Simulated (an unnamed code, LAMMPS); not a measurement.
# A ladder of settings on ionic liquid ethylpyridinium formate at 400 K (176 atoms), part 3 of 3

One fixed geometry of ionic liquid ethylpyridinium formate at 400 K (176 atoms) is solved on a ladder of settings. A setting counts as converged where the r.m.s. difference of forces stays under 1 % of the r.m.s. force.

unnamed code; Kohn-Sham DFT, PBE+D4, PAW (set soft_2), plane waves.

The cell: 64 C, 8 N, 88 H and 16 O. The network of contacts between molecules at the start is that of the classical potential that made the cell. The density was typed from a rule of thumb and may lie off the real one at this temperature. Only the Γ point is sampled, in a cell whose shortest periodic width is 12 Å.

So far. Step 7 (Functional RPBE+D4): Forces differ from the reference by 91 meV/Å r.m.s., 9.0 % of their size; the pressure by +0.57 GPa and the gap by -0.051 eV. Step 8 (Other settings): Forces differ from the reference by 0.01 meV/Å r.m.s., 0.001 % of their size, well within a tolerance of 1 %.

**10. The reference in detail (continued)**

Valence density in the ab plane at fractional z = 0.210, with atoms of C and H and N and O within 0.2 Å of it. It is the smooth field of the valence electrons, not physical close to the nuclei.

Values in e/Å³, 13 rows by 16 columns, each cell a mean:
```
0.0 0.3 1.2 1.4 2.9 1.1 0.1 0.0 0.0 0.1 0.5 0.5 0.9 0.9 0.2 0.0
0.0 0.0 0.2 0.3 0.5 0.3 0.1 0.1 0.1 0.0 0.0 0.1 0.9 1.6 1.1 0.1
0.0 0.0 0.0 0.0 0.0 0.0 0.0 0.7 2.5 0.4 0.0 0.0 0.1 0.3 0.3 0.1
0.1 0.3 0.2 0.1 0.1 0.0 0.0 0.7 2.8 0.7 0.1 0.0 0.0 0.0 0.0 0.0
0.1 0.2 0.4 1.1 0.9 0.2 0.0 0.1 0.1 0.2 0.1 0.0 0.1 0.2 0.0 0.0
0.0 0.0 0.1 0.6 0.6 0.3 0.2 0.0 0.0 0.0 0.0 0.0 0.0 0.0 0.0 0.0
0.0 0.0 0.0 0.0 0.0 0.1 0.1 0.1 0.1 0.0 0.0 0.0 0.0 0.0 0.0 0.0
0.0 0.0 0.0 0.0 0.0 0.0 0.1 1.2 3.8 0.6 0.0 0.2 0.5 0.8 0.2 0.0
0.4 0.3 0.2 0.1 0.0 0.0 0.2 1.2 2.9 0.4 0.1 0.8 1.2 1.2 0.3 0.2
1.6 1.8 1.5 0.4 0.0 0.4 3.7 2.4 1.3 0.7 0.1 0.1 0.2 0.5 0.3 0.6
0.4 0.5 0.6 0.2 0.0 0.2 1.9 0.9 0.2 0.2 0.0 0.0 0.1 0.7 0.4 0.2
0.0 0.0 0.0 0.0 0.0 0.0 0.0 0.0 0.0 0.0 0.1 0.1 0.1 0.1 0.1 0.0
0.0 0.3 0.8 0.3 0.5 0.2 0.1 0.0 0.0 0.2 1.1 1.0 0.4 0.1 0.0 0.0
```
Columns run along a (12.4 Å), rows up along b (12.4 Å). Atoms in or near the plane, at fractional coordinates: C at (0.03, 0.26), C at (0.14, 0.24), H at (0.72, 0.35), H at (0.85, 0.18), C at (0.82, 0.89), H at (0.91, 0.85), N at (0.28, 0.95), O at (0.52, 0.39), C at (0.50, 0.29), O at (0.41, 0.24).

Mean Löwdin charges: C -0.05, H +0.20, N +0.11, O -0.55 e (they miss 1.4 % of the electrons, so they add up to more than the cell's charge). The largest share in the top eV of filled states is O p (89 % of the projected weight), and in the lowest eV of empty states C p (76 % of the projected weight).

**11. Distances and neighbours**

Bonds and neighbours are counted at the geometry of the runs.

Density 1.08 g/cm³, 10.72 Å³ an atom.

g(r), total and by pair (bins of 0.2 Å):

| r (Å) | total | H-H | H-C | H-O | H-N | C-C | C-O |
| --- | --- | --- | --- | --- | --- | --- | --- |
| 1.00 | 1.92 | 0.00 | 5.25 | 0.00 | 0.00 | 0.00 | 0.00 |
| 1.20 | 2.14 | 0.00 | 4.46 | 0.00 | 0.00 | 0.23 | 7.45 |
| 1.40 | 1.42 | 0.00 | 0.00 | 0.00 | 0.00 | 6.31 | 0.00 |
| 1.60 | 0.25 | 0.42 | 0.00 | 0.00 | 0.00 | 0.94 | 0.00 |
| 1.80 | 0.35 | 1.38 | 0.00 | 0.00 | 0.00 | 0.00 | 0.00 |
| 2.00 | 0.70 | 0.30 | 0.66 | 1.95 | 4.61 | 0.00 | 0.00 |
| 2.20 | 1.31 | 0.82 | 2.25 | 0.23 | 3.26 | 0.14 | 0.00 |
| 2.40 | 1.13 | 1.45 | 0.23 | 1.02 | 0.54 | 2.88 | 0.00 |
| 2.60 | 0.87 | 1.50 | 0.59 | 1.95 | 1.11 | 0.26 | 0.00 |
| 2.80 | 0.75 | 1.01 | 0.49 | 1.81 | 0.41 | 0.58 | 0.09 |
| 3.00 | 0.68 | 0.99 | 0.65 | 0.83 | 0.36 | 0.28 | 0.98 |
| 3.20 | 0.90 | 0.80 | 1.30 | 1.11 | 0.40 | 0.22 | 1.02 |
| 3.40 | 1.06 | 0.80 | 1.46 | 0.69 | 2.15 | 0.38 | 1.64 |
| 3.60 | 0.91 | 0.90 | 0.96 | 0.99 | 0.33 | 0.82 | 1.75 |
| 3.80 | 1.10 | 1.02 | 1.08 | 1.14 | 1.24 | 1.38 | 1.37 |
| 4.00 | 1.03 | 0.83 | 1.00 | 1.69 | 0.81 | 1.15 | 1.10 |
| 4.20 | 1.02 | 1.26 | 0.78 | 1.03 | 0.86 | 1.23 | 1.29 |
| 4.40 | 1.03 | 0.80 | 1.15 | 1.27 | 0.82 | 1.11 | 1.21 |
| 4.60 | 1.09 | 1.04 | 1.06 | 1.13 | 0.96 | 1.32 | 1.25 |
| 4.80 | 0.93 | 0.97 | 0.88 | 0.72 | 0.98 | 0.95 | 1.18 |
| 5.00 | 1.04 | 0.96 | 1.05 | 1.15 | 0.94 | 1.04 | 1.17 |
| 5.20 | 1.02 | 1.01 | 0.96 | 0.97 | 1.06 | 1.07 | 1.25 |
| 5.40 | 1.05 | 1.11 | 1.07 | 1.04 | 0.88 | 0.88 | 1.33 |
| 5.60 | 1.01 | 1.01 | 1.01 | 1.00 | 1.02 | 1.06 | 0.79 |
| 5.80 | 1.01 | 1.12 | 1.00 | 0.95 | 1.14 | 0.82 | 0.90 |
| 6.00 | 0.98 | 1.01 | 1.02 | 0.86 | 1.00 | 1.00 | 0.84 |

Bonds by pair of elements; cutoffs follow the first minimum of g(r), held within bounds set by covalent radii, and pairs that aren't listed don't count as bonded:

| pair A-B | cutoff (Å) | bonds | mean length (Å) | spread (Å) | shortest (Å) | B about A | A about B |
| --- | --- | --- | --- | --- | --- | --- | --- |
| H-C | 1.34 | 88 | 1.1 | 0.036 | 1.03 | 1 | 1.38 |
| C-C | 1.85 | 40 | 1.40 | 0.064 | 1.30 | 1.25 | 1.25 |
| C-O | 1.68 | 16 | 1.25 | 0.014 | 1.23 | 0.25 | 1 |
| C-N | 1.79 | 24 | 1.39 | 0.069 | 1.30 | 0.375 | 3 |

How many atoms have how many bonded neighbours:

| element | mean | 1 | 3 | 4 |
| --- | --- | --- | --- | --- |
| C | 3.25 | 0 | 48 | 16 |
| H | 1 | 88 | 0 | 0 |
| N | 3 | 0 | 8 | 0 |
| O | 1 | 16 | 0 | 0 |

Rings of the network by King's shortest-path rule, up to 12 atoms, one path for each pair of neighbours; H, halogens, alkali and alkaline-earth atoms are left out, and the last column divides by all other atoms, bonded or not:

| ring size (atoms) | rings | per network atom |
| --- | --- | --- |
| 6 | 8 | 0.091 |

Counting bonds as in the table, 75 % of C atoms have 3, all H atoms have 1, all N atoms have 3 and all O atoms have 1 bonded neighbour. All rings counted have 6 atoms.

The surroundings of C130, which bears the longest force, nearest first, numbered as they follow in the input and with coordinates relative to it.

| atom | x | y | z | distance (Å) | bonds | Löwdin charge (e) | Fx | Fy | Fz (eV/Å) |
| --- | --- | --- | --- | --- | --- | --- | --- | --- | --- |
| C130 | 0.00 | 0.00 | 0.00 | 0.00 | 3 | 0.06 | 0.89 | -1.09 | 5.16 |
| H140 | -0.29 | 0.57 | 0.88 | 1.09 | 1 | 0.23 | -0.18 | 0.35 | -0.62 |
| C131 | -0.46 | 0.07 | -1.21 | 1.30 | 3 | -0.09 | -1.33 | 1.91 | -3.37 |
| N129 | 0.84 | -1.01 | 0.37 | 1.37 | 3 | 0.11 | 0.25 | 0.56 | -0.90 |
| H141 | -1.08 | 0.94 | -1.47 | 2.05 | 1 | 0.23 | -0.10 | -0.51 | 0.13 |
| C132 | 0.02 | -0.77 | -2.20 | 2.33 | 3 | -0.07 | -1.34 | 0.67 | -0.88 |
| C134 | 1.33 | -1.86 | -0.56 | 2.36 | 3 | 0.01 | -0.75 | 1.65 | -1.14 |
| C128 | 1.27 | -1.06 | 1.80 | 2.44 | 4 | -0.16 | -2.80 | -0.31 | 0.15 |
| H138 | 0.75 | -0.23 | 2.37 | 2.50 | 1 | 0.21 | 0.63 | -0.79 | -0.93 |
| C133 | 0.91 | -1.75 | -1.93 | 2.76 | 3 | -0.08 | 2.11 | -2.26 | 0.65 |
| H139 | 2.31 | -0.89 | 1.81 | 3.06 | 1 | 0.22 | 1.51 | 0.30 | 0.10 |
| H104 | 0.70 | 3.11 | -0.08 | 3.19 | 1 | 0.25 | -0.56 | -1.66 | 0.58 |
| O153 | 2.02 | 1.95 | 1.61 | 3.24 | 1 | -0.55 | -0.97 | -1.64 | -0.21 |

The column of bonds counts only the pairs H-C within 1.34 Å, C-C within 1.85 Å, C-O within 1.68 Å, C-N within 1.79 Å; other neighbours, such as metal atoms beside each other in a compound, aren't counted, and periodic images can show an atom twice.

**12. Summary of results**

- free energy per atom: -168.2249 eV/atom
- pressure: 1.446 GPa
- r.m.s. force component: 1.005 eV/Å
- gap (highest filled to lowest empty level): 1.071 eV
- wall time of the 6 DFT runs: 96 s

In words: No finished run tests a higher cutoff or a denser k-mesh on its own, so convergence there is open. Of the numerical variants, basis.xc_grid = 3, scf.mixing.algorithm = "msr1", scf.mixing.beta = 0.1 and scf.mixing.ndim = 4 (0.001 %) stays within 1 % of the reference; cutoff 250 eV (21 %) lies over 1 %. Among the changes of functional, dispersion, potentials or spin set against this reference, rPW86 exchange with PBE correlation+rVV10 moves the forces most, by 100 meV/Å r.m.s. (9.9 %).

The highest filled and lowest empty levels differ by 1.07 eV (at Γ alone); a semilocal functional tends to put such gaps too low. In a disordered cell it changes from sample to sample and from frame to frame. Counting bonds as in the table, 75 % of C atoms have 3, all H atoms have 1, all N atoms have 3 and all O atoms have 1 bonded neighbour.

Caveats: The force components of 1.0 eV/Å r.m.s. reflect the temperature of the frame as well as the gap between the generating potential and DFT, above all in bond lengths inside molecules. The stress is far from hydrostatic: its diagonal is 2.7, -0.6, 2.2 GPa, compression counted positive. The pressure of a single frame lacks the kinetic term.

Wall times in the study that this comes from, which may hold more runs than are used here (H11C8NO2, 176 atoms), on shared hosts:

| program | run | level | k-mesh | cutoff | hardware | runs | wall time |
| --- | --- | --- | --- | --- | --- | --- | --- |
| unnamed code | SCF and DOS | PBE+D4 | 1×1×1 | 420 eV | 8 threads of Intel Xeon 6975P-C (Granite Rapids) | 2 | 12 s each |
| unnamed code | SCF and DOS | PBE+D4 | 1×1×1 | 930 eV | 8 threads of Intel Xeon 6975P-C (Granite Rapids) | 1 | 37 s |
| unnamed code | SCF and DOS (altered settings) | PBE+D4 | 1×1×1 | 250 eV | 8 threads of Intel Xeon 6975P-C (Granite Rapids) | 1 | 6.5 s |
| unnamed code | SCF and DOS | – | 1×1×1 | 420 eV | 8 threads of Intel Xeon 6975P-C (Granite Rapids) | 1 | 17 s |
| unnamed code | SCF and DOS | RPBE+D4 | 1×1×1 | 420 eV | 8 threads of Intel Xeon 6975P-C (Granite Rapids) | 1 | 10 s |

[Logs are printed without paths, hosts, clocks, repeated set-up lines and the standing remarks that a program may print on its own settings, such as how far it seeks lower states.]

[Hosts, paths, dates, database ids (printed as entryN), source tags and the programs' standing remarks are cut or masked in the printed files.]
